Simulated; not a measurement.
# Offsets and T(E) for GaN/AlN, part 4 of 5

Is the second crystal in GaN/AlN a barrier for electrons, for holes, or both? The lead is GaN zinc blende(111) and the layer set into it AlN zinc blende(111), on a common net of side 3.217 Å (+0.0 % and +3.4 % against typed lattice constants near PBE's). Layer spacings come from each crystal relaxed along the normal on that net, and the joins take bond lengths estimated from both crystals. The first steps treat the bulk crystals alone. PBEsol has lattice constants of its own, so the true strain differs. A measured valence offset exists (0.60 eV, GaN higher) and is compared at the end.

PBEsol DFT, plane waves, PAW files (the session's first sound run).

So far, slowest decay in the lead, at its filling level (Å⁻¹): step 6 (T(E) of the stack, stack GaN 14 / AlN 2, barrier thickness …) 0.117.

## (8) T(E) of the stack, stack GaN 14 / AlN 8, barrier thickness 9.99 Å

Level of this step: PBEsol DFT, plane waves, PAW files; ballistic transmission by layer matching, the first crystal as both leads.

System of this step: GaN (14) / AlN (8). The cell holds 22 atoms: 11 N, 7 Ga and 4 Al. Cell: a = 3.217 Å, b = 3.217 Å, c = 28.116 Å, α = 86.7°, β = 93.3°, γ = 120.0°. Regions: 0: GaN, 14 atoms (7 N and 7 Ga); 1: AlN, 8 atoms (4 N and 4 Al). The structure's axis is c.

A thicker layer on the same net, with the same lead.

input.yaml

```yaml
crystal:
  lattice:
    - [3.217, 0.0, 0.0]
    - [-1.6085, 2.786003724, 0.0]
    - [-1.6085, 0.928667908, 28.054178544]
  atoms:
    - { symbol: "N", position: [0.0, 0.0, 0.0] }
    - { symbol: Ga, position: [0.3408622208, 0.6591377792, 0.0225866623] }
    - { symbol: "N", position: [0.3640350778, 0.6359649222, 0.0921052335] }
    - { symbol: Ga, position: [0.7048972986, 0.2951027014, 0.1146918958] }
    - { symbol: "N", position: [0.7280701557, 0.2719298443, 0.1842104671] }
    - { symbol: Ga, position: [0.0689323765, -0.0689323765, 0.2067971294] }
    - { symbol: "N", position: [0.0921052335, -0.0921052335, 0.2763157006] }
    - { symbol: Ga, position: [0.4329674543, 0.5670325457, 0.2989023629] }
    - { symbol: "N", position: [0.4561403114, 0.5438596886, 0.3684209342] }
    - { symbol: Ga, position: [0.7970025321, 0.2029974679, 0.3910075964] }
    - { symbol: "N", position: [0.8201753892, 0.1798246108, 0.4605261677] }
    - { symbol: Ga, position: [0.16103761, -0.16103761, 0.48311283] }
    - { symbol: "N", position: [0.1842104671, -0.1842104671, 0.5526314013] }
    - { symbol: Ga, position: [0.5250726878, 0.4749273122, 0.5752180635] }
    - { symbol: "N", position: [0.548018099, 0.451981901, 0.6440542971] }
    - { symbol: Al, position: [0.8883575652, 0.1116424348, 0.6650726957] }
    - { symbol: "N", position: [0.9109567128, 0.0890432872, 0.7328701384] }
    - { symbol: Al, position: [0.251296179, -0.251296179, 0.753888537] }
    - { symbol: "N", position: [0.2738953266, -0.2738953266, 0.8216859797] }
    - { symbol: Al, position: [0.6142347928, 0.3857652072, 0.8427043783] }
    - { symbol: "N", position: [0.6368339403, 0.3631660597, 0.910501821] }
    - { symbol: Al, position: [0.9771734065, 0.0228265935, 0.9315202196] }
kpoints:
  mp_grid: { grid: [12, 12, 1] }
scf:
  occupations: { method: fixed }
  max_iter: 120
hamiltonian:
  xc: pbesol
output:
  eigenvalues: true
  transmission:
    leads: [[6, 8]]
    kpoints: [[0.0, 0.0]]
    e_range: [-1.5, 3.5]
    de: 0.06
  write_potential: true
  write_density: true
  volumetric_format: npy
```

On the command line:

```console
$ dft run input.yaml --threads 4 --pin off --max-ram 10240MiB --backend cpu --events-out ev --progress --plain --runs-dir out
```

Numbers of over 12 decimals in the logs are rounded to 6 here.

Log:

```text
[...]
Crystal: 22 atoms, lattice volume = 251.438 Å³
Basis set: ecut = 420 eV, 4995 PW (Γ)
Bands: 101, of which v1, the nominal top of the filled ones, is band 79 counted from 1 (78 counted from 0)
Symmetry: 2 space group operations
k-points: 43 of 144 (time reversal used)
[...]
k-point 42: bands = [... 75 lower, 7.3064, 7.3446, 7.5143, 7.5181, 11.0554, 11.8044, 11.9598, 12.7503, ... 18 higher]
--- Transmission ---
  basis      : 85 plane waves across, 36 finite elements along
  points     : 1, as listed
[...]
channels       : 0.000000e0 a spin
[...]
slowest decay  : 0.1167 /Å at (0.0000, 0.0000)
  junction   : crystal 0 to crystal 0, 9.04 to 34.51 Å
    transmission   : 0.000000e0 a spin
[...]
[key lines of the parts left out:]
SCF converged after 8 iterations
Free energy (F): -32483.072504 eV
Fermi energy:    8.487900 eV
```

The job ended after 27 s (4 threads of Intel Xeon Platinum 8488C (Sapphire Rapids), shared host; peak memory 1.3 GiB; 1.8 min of CPU time).

At the listed wavevectors the lead's channels close after +0.12 eV and open again at +1.68 eV (grid energies). At +1.88 eV, 0.2 eV over the upper of these grid energies, the mean transmission is 0.069, and at -0.08 eV it is 0.11. In the worse lead the potential repeats within 34 meV, which the program flags as too much for a lead, so a field runs through the lead, as a polar stacking gives, or the lead is short.

## (9) T(E) of the stack, stack GaN 14 / AlN 10, barrier thickness 12.48 Å

System of this step: GaN (14) / AlN (10). The cell holds 24 atoms: 12 N, 7 Ga and 5 Al. Its edges and angles: a = 3.217 Å, b = 3.217 Å, c = 30.546 Å, α = 90.0°, β = 90.0°, γ = 120.0°. Regions: 0: GaN, 14 atoms (7 N and 7 Ga); 1: AlN, 10 atoms (5 N and 5 Al). The structure's axis is c.

A thicker layer on the same net, with the same lead.

input.yaml

```yaml
crystal:
  lattice:
    - [3.217, 0.0, 0.0]
    - [-1.6085, 2.786003724, 0.0]
    - [0.0, 0.0, 30.5458340134]
  atoms:
    - { symbol: "N", position: [0.0, 0.0, 0.0] }
    - { symbol: Ga, position: [0.3333333333, 0.6666666667, 0.0207442447] }
    - { symbol: "N", position: [0.3333333333, 0.6666666667, 0.0845921138] }
    - { symbol: Ga, position: [0.6666666667, 0.3333333333, 0.1053363585] }
    - { symbol: "N", position: [0.6666666667, 0.3333333333, 0.1691842276] }
    - { symbol: Ga, position: [0.0, 0.0, 0.1899284723] }
    - { symbol: "N", position: [0.0, 0.0, 0.2537763414] }
    - { symbol: Ga, position: [0.3333333333, 0.6666666667, 0.2745205861] }
    - { symbol: "N", position: [0.3333333333, 0.6666666667, 0.3383684552] }
    - { symbol: Ga, position: [0.6666666667, 0.3333333333, 0.3591126999] }
    - { symbol: "N", position: [0.6666666667, 0.3333333333, 0.4229605689] }
    - { symbol: Ga, position: [0.0, 0.0, 0.4437048137] }
    - { symbol: "N", position: [0.0, 0.0, 0.5075526827] }
    - { symbol: Ga, position: [0.3333333333, 0.6666666667, 0.5282969275] }
    - { symbol: "N", position: [0.3333333333, 0.6666666667, 0.5915181178] }
    - { symbol: Al, position: [0.6666666667, 0.3333333333, 0.6108220238] }
    - { symbol: "N", position: [0.6666666667, 0.3333333333, 0.6730891585] }
    - { symbol: Al, position: [0.0, 0.0, 0.6923930645] }
    - { symbol: "N", position: [0.0, 0.0, 0.7546601992] }
    - { symbol: Al, position: [0.3333333333, 0.6666666667, 0.7739641052] }
    - { symbol: "N", position: [0.3333333333, 0.6666666667, 0.8362312399] }
    - { symbol: Al, position: [0.6666666667, 0.3333333333, 0.8555351459] }
    - { symbol: "N", position: [0.6666666667, 0.3333333333, 0.9178022806] }
    - { symbol: Al, position: [0.0, 0.0, 0.9371061866] }
kpoints:
  mp_grid: { grid: [12, 12, 1] }
scf:
  occupations: { method: fixed }
  max_iter: 120
hamiltonian:
  xc: pbesol
output:
  eigenvalues: true
  dos: { projected: true, e_range: [-5, 7], de: 0.05 }
  transmission:
    leads: [[6, 8]]
    kpoints: [[0.0, 0.0]]
    e_range: [-1.5, 3.5]
    de: 0.06
  write_potential: true
  write_density: true
  volumetric_format: npy
checkpoint:
  write: b10.run
  compress: false
  write_wavefunctions: false
```

Log:

```text
[...]
Crystal: 24 atoms, lattice volume = 273.769 Å³
Basis set: ecut = 420 eV, 5431 PW (Γ)
Bands: 107, of which v1, the nominal top of the filled ones, is band 83 counted from 1 (82 counted from 0)
Symmetry: 6 space group operations
[...]
k-points: 19 of 144 (time reversal used)
[...]
k-point 18: bands = [... 79 lower, 6.4071, 6.6585, 6.6684, 6.6790, 13.4362, 13.4571, 13.5465, 13.6731, ... 20 higher]
--- Transmission ---
  basis      : 85 plane waves across, 39 finite elements along
  points     : 1, as listed
[...]
channels       : 0.000000e0 a spin
[...]
slowest decay  : 0.1167 /Å at (0.0000, 0.0000)
  junction   : crystal 0 to crystal 0, 9.04 to 37.01 Å
    transmission   : 0.000000e0 a spin
[...]
[key lines of the parts left out:]
SCF converged after 8 iterations
Free energy (F): -33388.895708 eV
Fermi energy:    8.376653 eV
```

Elapsed: 17 s, on 4 threads; peak memory 1.1 GiB; 65 s of CPU time.

At the listed wavevectors the lead's channels close after +0.12 eV and open again at +1.68 eV (grid energies). At +1.88 eV, 0.2 eV over the upper of these grid energies, the mean transmission is 0.027, and at -0.08 eV it is 0.046. In the worse lead the potential repeats within 40 meV, which the program flags as too much for a lead, so a field runs through the lead, as a polar stacking gives, or the lead is short.

## (10) Side by side

Times are for 4 threads of Intel Xeon Platinum 8488C (Sapphire Rapids), shared host. The runs compared:

| no. | barrier thickness (Å) | potential step in the lower lead (meV) | time | memory (GiB) |
| --- | --- | --- | --- | --- |
| 1 | 2.51 | 10.7 | 15 s | 0.91 |
| 2 | 5 | 20.7 | 9.7 s | 0.86 |
| 3 | 9.99 | 34.5 | 27 s | 1.3 |
| 4 | 12.48 | 39.5 | 17 s | 1.1 |

The runs together. Table of transmission, mean over the listed wavevectors by energy, zero at the highest filled level on the SCF mesh:

```
energy (eV)   2.51      5    9.99   12.48
    -1.5000  0.862  0.733   0.929   0.986
    -1.2600  0.863  0.703   0.754   0.930
    -1.0200  0.874  0.676   0.555   0.620
    -0.7800   1.24  0.688   0.392   0.336
    -0.7200   1.25  0.681   0.358   0.286
    -0.4800   1.19  0.630   0.247   0.151
    -0.2400   1.01  0.562   0.161  0.0784
     0.0000  0.675  0.398  0.0756  0.0303
     0.2400      0      0       0       0
     0.4800      0      0       0       0
     0.7200      0      0       0       0
     1.0200      0      0       0       0
     1.2600      0      0       0       0
     1.5000      0      0       0       0
     1.7400  0.710  0.242  0.0327  0.0126
     1.9800  0.841  0.474  0.0933  0.0384
     2.2200  0.884  0.583   0.164  0.0805
     2.5200  0.913  0.678   0.309   0.210
     2.7600  0.927  0.736   0.486   0.454
     3.0000  0.937  0.779   0.698   0.811
     3.2400  0.941  0.807   0.885   0.997
     3.3000  0.941  0.811   0.921   0.997
```

## (11) Aligning the bands

This step: Band offsets by the line-up of averaged potentials, PBEsol DFT, plane waves, PAW files.

The middles of both crystals in the thickest stack are taken as bulk-like. The averaged potential there ties each bulk run's band edges to one scale.

align.yaml

```yaml
offset:
  left: { bulk: { run: GaN.run }, window: [5.804, 10.972], period: 2.5839 }
  right: { bulk: { run: AlN.run }, window: [21.605, 25.764], period: 2.4917 }
  interface: { run: b10.run, axis: 3 }
```

On the command line:

```console
$ dft align-bands align.yaml -- --threads 4 --pin off
```

Log:

```text
valence offset -0.748 eV, conduction offset +0.601 eV (right less left)
  left: levels by pbesol on the potential of pbesol; from 5.80 to 10.97 Å its average varies by 0.0787 eV and climbs by -0.0787; the bulk's density to 0.00 %
  right: levels by pbesol on the potential of pbesol; from 21.61 to 25.76 Å its average varies by 0.1000 eV and climbs by +0.1000; the bulk's density to 0.00 %
  line-up +0.1731 eV
  of the cell's run: the potential's macroscopic average varies by 0.0787 eV from 5.804 to 10.972 Å, more than 0.03 eV: the crystal is too thin there to have an interior, or the window reaches out of it, or the period is not the layers'; the potential's macroscopic average varies by 0.1000 eV from 21.605 to 25.764 Å, more than 0.03 eV: the crystal is too thin there to have an interior, or the window reaches out of it, or the period is not the layers'
```

Run time: 0.1 s. Hardware: 4 threads.

This step gave:

- valence-band offset: -0.7483 eV
- conduction-band offset: 0.6007 eV
- line-up of the mean potentials: 0.1731 eV
- climb of the potential across the left window: -0.07868 eV
- climb of the potential across the right window: 0.1000 eV

The valence offset is -0.75 eV. The program warns that the averaged potential varies by up to 0.1 eV inside a window, over its limit of 0.03 eV, so these middles are not quite bulk-like. The climbs have opposite signs, a built-in field, so the offset depends on where the windows lie. By hand: the valence edge lies +4.246 eV from the mean potential in the first crystal and +3.325 eV in the second, and the means differ by +0.173 eV across the join, so the offset is (+3.325) − (+4.246) + (+0.173) = -0.748 eV.

## (12) The alignment as a diagram

This step: Band alignment, PBEsol DFT, plane waves, PAW files.

No new run: the edges on one scale.

The band alignment (eV, zero at the valence edge of the left side):

```csv
,conduction bottom,valence top
GaN (PBEsol),1.52,0.00
AlN (PBEsol),2.12,-0.75
```

## (13) Relaxing the interfaces

This step: PBEsol DFT, plane waves, PAW files.

The stack is relaxed at a fixed cell, since the spacings at the joins were only estimated. The total length stays as laid. The atoms in the middle of the lead are held.

Edit input.yaml of step 9 so:

```diff
@@ -37,16 +37,7 @@
   xc: pbesol
+relax:
+  f_tol: 0.03
+  max_steps: 40
+  constraints: [{ sites: [2, 3, 4, 5, 6, 7, 8, 9, 10, 11] }]
 output:
-  eigenvalues: true
-  dos: { projected: true, e_range: [-5, 7], de: 0.05 }
-  transmission:
-    leads: [[6, 8]]
-    kpoints: [[0.0, 0.0]]
-    e_range: [-1.5, 3.5]
-    de: 0.06
-  write_potential: true
-  write_density: true
-  volumetric_format: npy
-checkpoint:
-  write: b10.run
-  compress: false
-  write_wavefunctions: false
+  forces: true
```

On the command line:

```console
$ dft run input.yaml --threads 4 --pin off --max-ram 10240MiB --backend cpu --events-out ev --progress --plain --runs-dir out
```

Log:

```text
[...]
Crystal: 24 atoms, lattice volume = 273.769 Å³
Basis set: ecut = 420 eV, 5431 PW (Γ), exchange–correlation on 48×48×432 points (8 copies of the dense FFT grid, shifted against one another)
Bands: 107, of which v1, the nominal top of the filled ones, is band 83 counted from 1 (82 counted from 0)
Symmetry: 6 space group operations
[...]
k-points: 19 of 144 (time reversal used)
[...]
SCF iter   1: F=—  HF=-33389.004037 eV  |F-HF|=—  |Δ(HF+E_count)|=         —  Δρ=1.13e-2  dr2=3.87e-1  ethr=1.77e-3  ⟨swp⟩=4.7  Hψ=6658  notcnv=0  defer=402
[...]
SCF iter   6: F=-33388.895736 eV  HF=-33388.895736 eV  |F-HF|=4.31e-8  |Δ(HF+E_count)|=   7.10e-6  Δρ=3.67e-5  dr2=2.83e-6  ethr=1.36e-8  ⟨swp⟩=4.0  Hψ=6063  notcnv=0
SCF 1 converged in 6 iterations: F = -33388.895736 eV  dr2 = 2.83e-6
[...]
relax step   1: F+E_penalty+E_count = -33388.89573617 eV  Δ(F+E_penalty+E_count) = +0.000e0 eV  max|allowed force component| = 5.297e-1 eV/Å  Δτ_max = 0.0000 Å  (6 SCF iters, dr2 threshold 2.25e-5 eV, accepted)
[...]
SCF iter   4: F=-33388.906479 eV  HF=-33388.906486 eV  |F-HF|=6.60e-6  |Δ(HF+E_count)|=   3.12e-5  Δρ=5.59e-5  dr2=1.04e-5  ethr=1.06e-8  ⟨swp⟩=2.6  Hψ=6816  notcnv=0
SCF 2 converged in 4 iterations: F = -33388.906479 eV  dr2 = 1.04e-5
relax step   2: F+E_penalty+E_count = -33388.90647901 eV  Δ(F+E_penalty+E_count) = -1.074e-2 eV  max|allowed force component| = 2.480e-1 eV/Å  Δτ_max = 0.0196 Å  (4 SCF iters, dr2 threshold 1.75e-5 eV, accepted)
SCF iter   1: F=—  HF=-33388.911189 eV  |F-HF|=—  |Δ(HF+E_count)|=         —  Δρ=1.24e-3  dr2=4.31e-3  ethr=2.52e-5  ⟨swp⟩=3.7  Hψ=3958  notcnv=0  defer=342
[...]
SCF iter   5: F=-33388.910059 eV  HF=-33388.910061 eV  |F-HF|=1.61e-6  |Δ(HF+E_count)|=   1.39e-6  Δρ=2.29e-5  dr2=1.20e-6  ethr=2.32e-9  ⟨swp⟩=4.0  Hψ=6650  notcnv=0
SCF 3 converged in 5 iterations: F = -33388.910059 eV  dr2 = 1.20e-6
[...]
relax step   3: F+E_penalty+E_count = -33388.91005946 eV  Δ(F+E_penalty+E_count) = -3.580e-3 eV  max|allowed force component| = 2.157e-2 eV/Å  Δτ_max = 0.0160 Å  (5 SCF iters, dr2 threshold 3.84e-6 eV, accepted)
[...]
SCF iter   4: F=-33388.910061 eV  HF=-33388.910061 eV  |F-HF|=1.99e-8  |Δ(HF+E_count)|=   8.96e-9  Δρ=3.21e-6  dr2=2.98e-8  ethr=6.02e-11  ⟨swp⟩=3.5  Hψ=5233  notcnv=0
SCF 4 converged in 4 iterations: F = -33388.910061 eV  dr2 = 2.98e-8
relax step   4: F+E_penalty+E_count = -33388.91006051 eV  Δ(F+E_penalty+E_count) = -1.053e-6 eV  max|allowed force component| = 2.191e-2 eV/Å  Δτ_max = 0.0000 Å  (4 SCF iters, accepted)
SCF converged after 4 iterations
Free energy (F): -33388.910061 eV
[...]
Internal energy: -33388.910061 eV  (E = F + TS)
E sigma→0 (E₀):  -33388.910061 eV
Fermi energy:    8.296991 eV
[...]
--- Forces (eV/Å), atoms counted from 1 ---
  atom   1  N     -0.00000000     0.00000000     0.00578800
  atom   2  Ga     0.00000000    -0.00000000     0.00298559
  atom   3  N     -0.00000000     0.00000000     0.02998311
  atom   4  Ga     0.00000000    -0.00000000    -0.03786680
  atom   5  N     -0.00000000     0.00000000     0.03136761
  atom   6  Ga     0.00000000    -0.00000000    -0.03247938
  atom   7  N     -0.00000000     0.00000000     0.03298806
  atom   8  Ga     0.00000000    -0.00000000    -0.03317406
  atom   9  N     -0.00000000     0.00000000     0.03342633
  atom  10  Ga     0.00000000    -0.00000000    -0.03345618
  atom  11  N     -0.00000000     0.00000000     0.03564287
  atom  12  Ga     0.00000000    -0.00000000    -0.02705008
  atom  13  N     -0.00000000     0.00000000    -0.00080107
  atom  14  Ga     0.00000000    -0.00000000     0.00900064
  atom  15  N     -0.00000000     0.00000000     0.01067818
  atom  16  Al     0.00000000    -0.00000000    -0.00863764
  atom  17  N     -0.00000000     0.00000000    -0.00217571
  atom  18  Al     0.00000000    -0.00000000    -0.00385419
  atom  19  N     -0.00000000     0.00000000    -0.00794637
  atom  20  Al     0.00000000    -0.00000000     0.00570579
  atom  21  N     -0.00000000     0.00000000    -0.00490324
  atom  22  Al     0.00000000    -0.00000000     0.01232675
  atom  23  N     -0.00000000     0.00000000     0.00437721
  atom  24  Al     0.00000000    -0.00000000    -0.02191428
  max |Σ_I F_I| component: 1.11e-5 eV/Å
--- Relaxed structure (4 steps of the walk, 4 accepted, 0 SCFs on fresh bases) ---
  F+E_penalty+E_count = -33388.91006051 eV   max|allowed force component| = 2.191e-2 eV/Å
  atoms:
    - { symbol: N, position: [-4.312957846635513e-19, 0, -0.00024548] }
    - { symbol: Ga, position: [0.333333, 0.666667, 0.020779] }
    - { symbol: N, position: [0.333333, 0.666667, 0.084592] }
    - { symbol: Ga, position: [0.666667, 0.333333, 0.1053363585] }
    - { symbol: N, position: [0.666667, 0.333333, 0.169184] }
    - { symbol: Ga, position: [0.0, 0.0, 0.189928] }
    - { symbol: N, position: [0.0, 0.0, 0.2537763414] }
    - { symbol: Ga, position: [0.333333, 0.666667, 0.2745205861] }
    - { symbol: N, position: [0.333333, 0.666667, 0.338368] }
    - { symbol: Ga, position: [0.666667, 0.333333, 0.359113] }
    - { symbol: N, position: [0.666667, 0.333333, 0.422961] }
    - { symbol: Ga, position: [0.0, 0.0, 0.4437048137] }
    - { symbol: N, position: [0, 0, 0.507564] }
    - { symbol: Ga, position: [0.333333, 0.666667, 0.528433] }
    - { symbol: N, position: [0.333333, 0.666667, 0.592684] }
    - { symbol: Al, position: [0.666667, 0.333333, 0.611604] }
    - { symbol: N, position: [0.666667, 0.333333, 0.673833] }
    - { symbol: Al, position: [1.5089936642771548e-18, 0, 0.693252] }
    - { symbol: N, position: [1.380312821581522e-18, 0, 0.755446] }
    - { symbol: Al, position: [0.333333, 0.666667, 0.774838] }
    - { symbol: N, position: [0.333333, 0.666667, 0.837023] }
    - { symbol: Al, position: [0.666667, 0.333333, 0.856426] }
    - { symbol: N, position: [0.666667, 0.333333, 0.918635] }
    - { symbol: Al, position: [1.3666915018358925e-18, 0, 0.937884] }
```

It took 25 s on 4 threads; peak memory 1.1 GiB.

The steps of the relaxation:

```csv
step,energy less that of the first step (eV),largest force component (eV/Å)
1,0.0000,0.5297
2,-0.0107,0.2480
3,-0.0143,0.0216
4,-0.0143,0.0219
```

The run keeps the 6 symmetry operations that it works with, so distortions that break them were not tested.

The atoms that moved most (Å):

```
atom     dx     dy     dz  length
 N15  0.000  0.000  0.036   0.036
Al22  0.000  0.000  0.027   0.027
Al20  0.000  0.000  0.027   0.027
Al18  0.000  0.000  0.026   0.026
 N23  0.000  0.000  0.025   0.025
 N21  0.000  0.000  0.024   0.024
 N19  0.000  0.000  0.024   0.024
Al16  0.000  0.000  0.024   0.024
```

The relaxed structure:

```xyz
24
Lattice="3.2170 0.0000 0.0000 -1.6085 2.7860 0.0000 0.0000 0.0000 30.5458" Properties=species:S:1:pos:R:3 pbc="T T T"
N     0.0000    0.0000   -0.0075
Ga    0.0000    1.8573    0.6347
N     0.0000    1.8573    2.5839
Ga    1.6085    0.9287    3.2176
N     1.6085    0.9287    5.1679
Ga    0.0000    0.0000    5.8015
N     0.0000    0.0000    7.7518
Ga    0.0000    1.8573    8.3855
N     0.0000    1.8573   10.3357
Ga    1.6085    0.9287   10.9694
N     1.6085    0.9287   12.9197
Ga    0.0000    0.0000   13.5533
N     0.0000    0.0000   15.5040
Ga    0.0000    1.8573   16.1414
N     0.0000    1.8573   18.1040
Al    1.6085    0.9287   18.6819
N     1.6085    0.9287   20.5828
Al    0.0000    0.0000   21.1760
N     0.0000    0.0000   23.0757
Al    0.0000    1.8573   23.6681
N     0.0000    1.8573   25.5676
Al    1.6085    0.9287   26.1602
N     1.6085    0.9287   28.0605
Al    0.0000    0.0000   28.6485
```

Numbers from this step:

```yaml
free_energy: -33388.9101 eV
fermi_energy: 8.297 eV
```

The largest force component on a free atom ends at 0.022 eV/Å.

(Part 4 of 5 ends here.)

[Logs are printed without paths, hosts, clocks, repeated set-up lines and the standing remarks that a program may print on its own settings, such as how far it seeks lower states.]

[Hosts, paths, dates, database ids (printed as entryN), source tags and the programs' standing remarks are cut or masked in the printed files.]
